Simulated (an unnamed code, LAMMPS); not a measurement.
# A ladder of settings on glassy 79SiO2-5MgO-5Li2O-5ZnO-7MnO (mol %) (119 atoms), part 3 of 4

Aim: see how far forces, energy, pressure and gap of glassy 79SiO2-5MgO-5Li2O-5ZnO-7MnO (mol %) (119 atoms) move when the settings change, and what each change costs. A setting counts as converged where the r.m.s. difference of forces stays under 1 % of the r.m.s. force.

unnamed code; Kohn-Sham DFT, PBE, PAW (set soft_2), plane waves.

The cell: 33 Si, 2 Mg, 4 Li, 2 Zn, 3 Mn and 75 O. The quench rate of 50 K/ps far exceeds what a furnace or splat quench reaches. The network of bonds at the start is that of the classical potential that made the cell. Without a Hubbard term or exact exchange, open shells on Mn are likely too delocalised. Only the Γ point is sampled in the main run, in a cell whose shortest periodic width is 12 Å.

So far. Step 7 (Dispersion D3(BJ)+ATM): Forces differ from the reference by 9.3 meV/Å r.m.s., 0.99 % of their size; the pressure by -1.7 GPa. Step 8 (Functional r2SCAN (500 eV)): Forces differ from the reference by 134 meV/Å r.m.s., 14 % of their size; the pressure by -4.7 GPa and the gap by +0.89 eV. It took 1.9 min and 21 cycles; the reference's time can't be set against it, since the two runs asked for unlike analyses.

## 9. Own harder PAW set (930 eV)

The potentials are swapped, which tests an error that a higher cutoff doesn't remove. The valence count goes from 683 to 699 electrons, so the frozen core changes too. Besides, the cutoff goes from 420 to 930 eV.

This step: Kohn-Sham DFT, PBE, PAW (dft set), plane waves (unnamed code).

Input file input.yaml:

```yaml
crystal:
  lattice:
    - [11.66322, 0.0, 0.0]
    - [0.0, 11.66322, 0.0]
    - [0.0, 0.0, 11.66322]
  atoms:
    [... the 119 atom lines of step 3 ...]
magnetization:
  spin_polarized: true
kpoints:
  mp_grid: { grid: [1, 1, 1] }
hamiltonian:
  xc: pbe
  pseudopotentials: { kind: paw, source: dft }
scf:
  occupations: { method: gaussian, width: 0.025 }
output:
  forces: true
  stress: true
  populations: true
  dos:
    method: { smearing: { sigma: 0.1 } }
    de: 0.1
    projected: { site_lists: { Li: [Li], Mg: [Mg], Mn: [Mn], O: [O], Si: [Si] } }
  eigenvalues: true
```

Run with:

```bash
> dft run input.yaml --threads 8 --pin off --max-ram 15872MiB --backend cpu --events-out ev --progress --plain --runs-dir out
```

Numbers of over 12 decimals in the logs are rounded to 6 here.

The log of the run:

```text
[...]
Crystal: 119 atoms, lattice volume = 1586.556 Å³
Basis set: ecut = 930 eV, 101943 PW (Γ), exchange–correlation on 270×270×270 points (8 copies of the dense FFT grid, shifted against one another)
Bands: 476, of which v1, the nominal top of the filled ones, is band 350 counted from 1 (349 counted from 0)
Symmetry: 1 space group operations
[...]
k-points: 1
[...]
Starting moments: Σ|m| = 15 μB on 3 of 119 sites
[...]
SCF iter   1: F=—  HF=-95084.521548 eV  |F-HF|=—  |Δ(HF+E_count)|=         —  Δρ=1.45e-1 (↑1.08e-1 ↓1.45e-1)  dr2=1.07e3  dr2_m=5.66e1  M=-0.434 μB ∫|m|=3.458 μB  β_m=0.30  ethr=3.10e-3  ⟨swp⟩=6.0  Hψ=4465  notcnv=0  defer=180
[...]
SCF iter   2: F=—  HF=-95024.413913 eV  |F-HF|=—  |Δ(HF+E_count)|=    6.01e1  Δρ=7.36e-2 (↑7.36e-2 ↓5.50e-2)  dr2=2.82e2  dr2_m=3.65e0  M=1.238 μB ∫|m|=10.528 μB  β_m=0.30  ethr=3.10e-3  ⟨swp⟩=11.0  Hψ=4749  notcnv=0  defer=235
[...]
spin-set hold released at iteration 2 (site moments show no strong build): the magnetisation degrees of freedom join the quasi-Newton model from the next iteration; the mixer history was kept
SCF iter   3: F=—  HF=-94991.363860 eV  |F-HF|=—  |Δ(HF+E_count)|=    3.31e1  Δρ=7.95e-2 (↑3.54e-2 ↓7.95e-2)  dr2=3.04e2  dr2_m=1.21e1  M=5.000 μB ∫|m|=6.153 μB  β_m=0.30  ethr=3.10e-3  ⟨swp⟩=5.0  Hψ=1863  notcnv=0  defer=236
SCF iter   4: F=—  HF=-95029.292816 eV  |F-HF|=—  |Δ(HF+E_count)|=    3.79e1  Δρ=9.44e-2 (↑9.44e-2 ↓4.75e-2)  dr2=4.77e2  dr2_m=1.01e1  M=5.000 μB ∫|m|=5.559 μB  β_m=0.18  ethr=3.10e-3  ⟨swp⟩=4.5  Hψ=2467  notcnv=0  defer=238
[...]
SCF iter  27: F=-94978.154027 eV  HF=-94978.154027 eV  |F-HF|=2.45e-8  |Δ(HF+E_count)|=   1.16e-7  Δρ=1.66e-6 (↑1.51e-6 ↓1.66e-6)  dr2=1.02e-7  dr2_m=4.04e-9  M=5.000 μB ∫|m|=14.791 μB  β_m=0.68  ethr=1.64e-10  ⟨swp⟩=2.0  Hψ=1412  notcnv=0  defer=237
SCF iter  28: F=-94978.154027 eV  HF=-94978.154027 eV  |F-HF|=1.52e-8  |Δ(HF+E_count)|=   2.50e-8  Δρ=9.73e-7 (↑9.73e-7 ↓8.52e-7)  dr2=3.10e-8  dr2_m=1.25e-9  M=5.000 μB ∫|m|=14.791 μB  ethr=1.43e-11  ⟨swp⟩=19.0  Hψ=6626  notcnv=0
SCF 1 converged in 28 iterations: F = -94978.154027 eV  dr2 = 3.10e-8
[...]
at 1 of the mixer's solves, the last at iteration 15, it left a direction of its history that read negative out of its fit and stepped the other way along it
SCF converged after 28 iterations
Magnetization: 5.0000 μB (352.0000 up, 347.0000 down)
Absolute magnetization: 14.7929 μB (∫|ρ↑−ρ↓|, with the PAW one-centre terms)
[...]
Per-site moments (μB) at R_I (Å): [(-3.6400136017208175e-5, 0.646243), (0.000733644, 0.656642), (2.0114862122018493e-5, 0.647031), (5.0264152937041976e-5, 0.651245), (0.000794983, 0.644411), [...]
Free energy (F): -94978.154027 eV
[...]
Internal energy: -94978.154027 eV  (E = F + TS)
E sigma→0 (E₀):  -94978.154027 eV
Fermi energy:    5.926405 eV
[...]
Σ components = -94978.154027   (vs F -94978.154027, Δ=0.00e0)
--- Forces (eV/Å), atoms counted from 1 ---
  atom   1  Si     1.58859764     0.02006810    -0.66779976
  atom   2  Si    -0.19768107     0.12979900    -1.34246506
  atom   3  Si     0.75811525    -1.09236270    -1.47819221
  atom   4  Si    -0.31379381    -1.41878654     0.42995626
[...]
atom 119  O      1.63402227     1.48689686     0.81707662
  max |Σ_I F_I| component: 5.34e-5 eV/Å
--- Stress (GPa, compression-positive) ---
        4.696864       0.613670       0.717799
        0.613670       5.214307       0.961615
        0.717799       0.961615       4.216959
  P = ⅓ Tr σ = 4.7094 GPa (47.094 kbar)
--- Band table (eV) ---
[...]
--- Löwdin populations: 119 sites ---
  site symbol       q [e]    m [muB]
     0     Si      2.1296    -0.0000
     1     Si      2.2729     0.0025
     2     Si      2.2053     0.0001
[...]
118      O      6.9767    -0.0007
  spilling = 0.011346 (of n_electrons = 699.000000)
```

Elapsed: 3.3 min, on 8 threads of Arm Neoverse V2, shared host; peak memory 12 GiB.

Keys that differ from the reference: hamiltonian.pseudopotentials.kind = "paw" and hamiltonian.pseudopotentials.source = "dft".

Forces differ from the reference by 4.8 meV/Å r.m.s., 0.52 % of their size; the pressure by -0.075 GPa. It took 3.3 min and 28 cycles; the reference's time can't be set against it, since the two runs asked for unlike analyses.

## 10. Cutoff 200 eV

The basis is cut, and this run measures the price in accuracy. It goes from 420 to 200 eV.

This step: Kohn-Sham DFT, PBE, PAW (set soft_2), plane waves (unnamed code).

input.yaml: that of step 9 with these lines changed.

```diff
@@ -13,3 +13,2 @@
   xc: pbe
-  pseudopotentials: { kind: paw, source: dft }
 scf:
@@ -21,3 +20,3 @@
   dos:
-    method: { smearing: { sigma: 0.1 } }
+    method: { smearing: { sigma: 0.15 } }
     de: 0.1
@@ -25 +24,3 @@
   eigenvalues: true
+basis:
+  ecutwfc: "200 eV"
```

The log of the run:

```text
Warning: basis.ecutwfc = 200 eV is below the records' recommended 420 eV, and the density's cutoff is lower with it unless basis.ecutrho_ratio is high enough to keep the records' density cutoff: compare with a run at a higher cutoff
[...]
Crystal: 119 atoms, lattice volume = 1586.556 Å³
Basis set: ecut = 200 eV, 10131 PW (Γ), exchange–correlation on 108×108×108 points (8 copies of the dense FFT grid, shifted against one another)
Bands: 468, of which v1, the nominal top of the filled ones, is band 342 counted from 1 (341 counted from 0)
Symmetry: 1 space group operations
[...]
k-points: 1
[...]
Starting moments: Σ|m| = 15 μB on 3 of 119 sites
[...]
SCF iter   1: F=—  HF=-86162.210790 eV  |F-HF|=—  |Δ(HF+E_count)|=         —  Δρ=1.52e-1 (↑1.15e-1 ↓1.52e-1)  dr2=1.02e3  dr2_m=8.07e1  M=-0.130 μB ∫|m|=2.726 μB  β_m=0.30  ethr=3.10e-3  ⟨swp⟩=6.5  Hψ=3766  notcnv=0  defer=115
[...]
SCF iter  15: F=-86092.893438 eV  HF=-86092.893438 eV  |F-HF|=1.09e-8  |Δ(HF+E_count)|=   1.47e-7  Δρ=9.68e-7 (↑8.98e-7 ↓9.68e-7)  dr2=4.22e-8  dr2_m=9.23e-10  M=5.000 μB ∫|m|=14.808 μB  ethr=1.46e-11  ⟨swp⟩=14.5  Hψ=5241  notcnv=0
SCF 1 converged in 15 iterations: F = -86092.893438 eV  dr2 = 4.22e-8
[...]
SCF converged after 15 iterations
Magnetization: 5.0000 μB (344.0000 up, 339.0000 down)
Absolute magnetization: 14.8097 μB (∫|ρ↑−ρ↓|, with the PAW one-centre terms)
[...]
Per-site moments (μB) at R_I (Å): [(-5.399322971600872e-5, 0.646243), (0.000530689, 0.656642), (2.9928903473547958e-5, 0.647031), (0.000104191, 0.651245), (0.000930913, 0.644411), [...]
Free energy (F): -86092.893438 eV
[...]
Internal energy: -86092.893438 eV  (E = F + TS)
E sigma→0 (E₀):  -86092.893438 eV
Fermi energy:    5.567054 eV
[...]
--- Forces (eV/Å), atoms counted from 1 ---
  atom   1  Si     1.21541843     0.11619845    -0.52593797
  atom   2  Si    -0.14252000     0.32241769    -1.21368782
  atom   3  Si     0.61856544    -0.70441842    -1.02190068
  atom   4  Si    -0.03204371    -1.27074051     0.45030769
  atom   5  Si    -0.28624721     1.00607865     1.17089322
  atom   6  Si     1.25384810    -0.49503719    -1.84614496
  atom   7  Si    -1.79741123     0.41589099     0.79245023
  atom   8  Si    -0.17339965    -0.68814040     0.34842255
  atom   9  Si     0.69093478    -0.91331414     1.80268937
  atom  10  Si    -1.06855021    -0.53205035    -0.00172405
  atom  11  Si     0.35025592     0.60970896    -2.18351982
  atom  12  Si     0.92743620    -1.85848325    -1.10121904
  atom  13  Si     1.15933777     0.27693759    -0.05372280
  atom  14  Si     0.34704314    -0.18330455    -0.44791378
[...]
atom 118  O      0.62942476     0.16842821    -0.18514053
  atom 119  O      1.10950896     0.88755669     1.29069775
  max |Σ_I F_I| component: 5.89e-3 eV/Å
--- Stress (GPa, compression-positive) ---
        5.639650       0.578741       0.299063
        0.578742       5.709689       0.511263
        0.299062       0.511259       5.039997
  P = ⅓ Tr σ = 5.4631 GPa (54.631 kbar)
--- Band table (eV) ---
[...]
--- Löwdin populations: 119 sites ---
  site symbol       q [e]    m [muB]
     0     Si      2.1055    -0.0001
     1     Si      2.2482     0.0019
     2     Si      2.1780     0.0001
[...]
118      O      7.0015    -0.0004
  spilling = 0.010188 (of n_electrons = 683.000000)
```

It took 17 s on 8 threads; peak memory 1.8 GiB.

The program notes that the cutoff lies under the one recommended for these potentials.

Forces differ from the reference by 261 meV/Å r.m.s., 28 % of their size, far over a tolerance of 1 %; the energy by +4702 meV/atom, the pressure by +0.68 GPa and the gap by +0.11 eV. The setting is coarser than the default on purpose.

## 11. Other settings

Changed here: hamiltonian.hubbard.double_counting = "amf" and hamiltonian.hubbard.sites = [{"species": "Mn", "l": "d", "u_eff": 2.0}].

This step: Kohn-Sham DFT, PBE+U, PAW (set soft_2), plane waves (unnamed code).

input.yaml, the sections that differ from step 10:

```yaml
hamiltonian:
  xc: pbe
  hubbard: { sites: [{ species: Mn, l: d, u_eff: 2.0 }], double_counting: amf }
output:
  forces: true
  stress: true
  populations: true
  dos:
    method: { smearing: { sigma: 0.1 } }
    de: 0.1
    projected: { site_lists: { Li: [Li], Mg: [Mg], Mn: [Mn], O: [O], Si: [Si] } }
  eigenvalues: true
# crystal, magnetization, kpoints, scf: as in step 10
# basis: removed
```

The log of the run:

```text
Si: projections on atomic orbitals take those of the free atom [Ne] 3s2 3p2, of charge +0.00 (hamiltonian.pseudopotentials.projection_atoms); the dataset's partial waves leave at most 6.1e-8 of an orbital's norm unspanned inside its sphere
Mg: projections on atomic orbitals take those of the free atom [He] 2s2 2p6 3s2, of charge +0.00 (hamiltonian.pseudopotentials.projection_atoms); the dataset's partial waves leave at most 2.0e-8 of an orbital's norm unspanned inside its sphere
Li: projections on atomic orbitals take those of the free atom 1s2 2s1, of charge +0.00 (hamiltonian.pseudopotentials.projection_atoms); the dataset's partial waves leave at most 8.9e-11 of an orbital's norm unspanned inside its sphere
Zn: projections on atomic orbitals take those of the free atom [Ar] 3d10 4s2, of charge +0.00 (hamiltonian.pseudopotentials.projection_atoms); the dataset's partial waves leave at most 6.8e-7 of an orbital's norm unspanned inside its sphere
Mn: projections on atomic orbitals take those of the free atom [Ne] 3s2 3p6 3d5 4s2, of charge +0.00 (hamiltonian.pseudopotentials.projection_atoms); the dataset's partial waves leave at most 9.0e-7 of an orbital's norm unspanned inside its sphere
O: projections on atomic orbitals take those of the free atom [He] 2s2 2p4, of charge +0.00 (hamiltonian.pseudopotentials.projection_atoms); the dataset's partial waves leave at most 1.9e-8 of an orbital's norm unspanned inside its sphere
[...]
Crystal: 119 atoms, lattice volume = 1586.556 Å³
Basis set: ecut = 420 eV, 31103 PW (Γ), exchange–correlation on 160×160×160 points (8 copies of the dense FFT grid, shifted against one another)
Bands: 468, of which v1, the nominal top of the filled ones, is band 342 counted from 1 (341 counted from 0)
Symmetry: 1 space group operations
[...]
k-points: 1
[...]
Starting moments: Σ|m| = 15 μB on 3 of 119 sites
[...]
SCF iter   1: F=—  HF=-86868.564892 eV  |F-HF|=—  |Δ(HF+E_count)|=         —  Δρ=1.63e-1 (↑1.25e-1 ↓1.63e-1)  dr2=2.02e3  dr2_m=8.45e1  M=-0.090 μB ∫|m|=1.366 μB  β_m=0.30  ethr=3.10e-3  ⟨swp⟩=6.0  Hψ=4114  notcnv=0  defer=173
[...]
SCF iter   6: F=—  HF=-86652.590760 eV  |F-HF|=—  |Δ(HF+E_count)|=   1.87e-1  Δρ=4.75e-3 (↑4.75e-3 ↓4.42e-3)  dr2=1.65e0  dr2_m=3.95e-2  M=5.000 μB ∫|m|=14.787 μB  β_m=0.53  ethr=8.48e-4  ⟨swp⟩=4.0  Hψ=1263  notcnv=0  defer=237
[...]
SCF iter  15: F=—  HF=-86652.457856 eV  |F-HF|=—  |Δ(HF+E_count)|=   2.34e-7  Δρ=1.38e-6 (↑1.38e-6 ↓1.35e-6)  dr2=1.06e-7  dr2_m=5.82e-10  M=5.000 μB ∫|m|=14.786 μB  β_m=0.69  ethr=2.48e-10  ⟨swp⟩=2.0  Hψ=1380  notcnv=0  defer=238
SCF iter  16: F=-86652.457856 eV  HF=-86652.457856 eV  |F-HF|=5.11e-9  |Δ(HF+E_count)|=   1.03e-8  Δρ=5.38e-7 (↑5.38e-7 ↓5.36e-7)  dr2=1.84e-8  dr2_m=2.00e-10  M=5.000 μB ∫|m|=14.786 μB  ethr=1.46e-11  ⟨swp⟩=17.0  Hψ=6785  notcnv=0
SCF 1 converged in 16 iterations: F = -86652.457856 eV  dr2 = 1.84e-8
[...]
SCF converged after 16 iterations
Magnetization: 5.0000 μB (344.0000 up, 339.0000 down)
Absolute magnetization: 14.7884 μB (∫|ρ↑−ρ↓|, with the PAW one-centre terms)
[...]
Per-site moments (μB) at R_I (Å): [(-3.6188570735365726e-5, 0.646243), (0.000739348, 0.656642), (2.06982434245481e-5, 0.647031), (4.9793293379464144e-5, 0.651245), (0.000815373, 0.644411), [...]
Free energy (F): -86652.457856 eV
[...]
Internal energy: -86652.457856 eV  (E = F + TS)
E sigma→0 (E₀):  -86652.457856 eV
Fermi energy:    5.882565 eV
[...]
Σ components = -86652.457856   (vs F -86652.457856, Δ=0.00e0)
DFT+U double counting: amf (around mean field; hamiltonian.hubbard.double_counting)
--- Forces (eV/Å), atoms counted from 1 ---
  atom   1  Si     1.58848481     0.02102610    -0.66924756
  atom   2  Si    -0.18753967     0.12784965    -1.34046653
  atom   3  Si     0.75631349    -1.09461198    -1.48363927
  atom   4  Si    -0.31998926    -1.41693882     0.42949844
[...]
atom 119  O      1.64538946     1.49677612     0.81778244
  max |Σ_I F_I| component: 4.63e-5 eV/Å
--- Stress (GPa, compression-positive) ---
        4.777987       0.615945       0.718929
        0.615945       5.280128       0.956280
        0.718932       0.956283       4.289149
  P = ⅓ Tr σ = 4.7824 GPa (47.824 kbar)
--- Band table (eV) ---
[...]
Occupation matrices written to <dir>
--- Löwdin populations: 119 sites ---
  site symbol       q [e]    m [muB]
     0     Si      2.1852    -0.0000
     1     Si      2.3273     0.0027
     2     Si      2.2586     0.0001
[...]
118      O      6.9582    -0.0007
  spilling = 0.012143 (of n_electrons = 683.000000)
```

Wall time 45 s (8 threads); peak memory 4.1 GiB; 5.7 min of CPU time.

Forces differ from the reference by 0.78 meV/Å r.m.s., 0.083 % of their size; the gap by +0.028 eV.

## 12. All settings compared

Differences are against the plane-wave reference (Kohn-Sham DFT, PBE, PAW (set soft_2), plane waves), whose r.m.s. force component is 0.933 eV/Å. Energies are set beside the reference only for runs with its functional, potentials and electron count. The program adds a Pulay correction for the finite basis to its stress, so pressure follows the cutoff otherwise than in a code without one. Times are for 8 threads of Arm Neoverse V2, shared host. The reference's time includes grids, which some other runs skip.

```csv
run,"Δ force, r.m.s. (meV/Å)",share of r.m.s. force (%),Δ energy (meV/atom),Δ pressure (GPa),Δ gap (eV),cycles,time,host memory (GiB),moment (μB)
reference,-,-,-,-,-,16,47 s,4.1,5.0
k-mesh 2×2×2,1.58,0.170,-0.169,3.0e-4,-0.0141,15,7.5 min,12,5.0
cutoff 500 eV,0.537,0.0576,-3.14,0.0102,0.0012,16,55 s,5.2,5.0
functional PBEsol,60.1,6.44,-,-2.84,-0.0103,17,46 s,4.1,5.0
dispersion D3(BJ)+ATM,9.27,0.993,-,-1.69,0,16,43 s,4.1,5.0
functional r2SCAN (500 eV),134,14.4,-,-4.69,0.892,21,1.9 min,7.3,5.0
own harder PAW set (930 eV),4.81,0.515,-,-0.0748,0.0042,28,3.3 min,12,5.0
cutoff 200 eV,261,27.9,4702,0.679,0.105,15,17 s,1.8,5.0
"hamiltonian.hubbard.double_counting = "amf" and hamiltonian.hubbard.sites = [{"species": "Mn", "l": "d", "u_eff": 2.0}]",0.776,0.0831,-,-0.0018,0.0283,16,45 s,4.1,5.0
```

(Part 3 of 4 ends here.)

[Logs are printed without paths, hosts, clocks, repeated set-up lines and the standing remarks that a program may print on its own settings, such as how far it seeks lower states.]

[Hosts, paths, dates, database ids (printed as entryN), source tags and the programs' standing remarks are cut or masked in the printed files.]
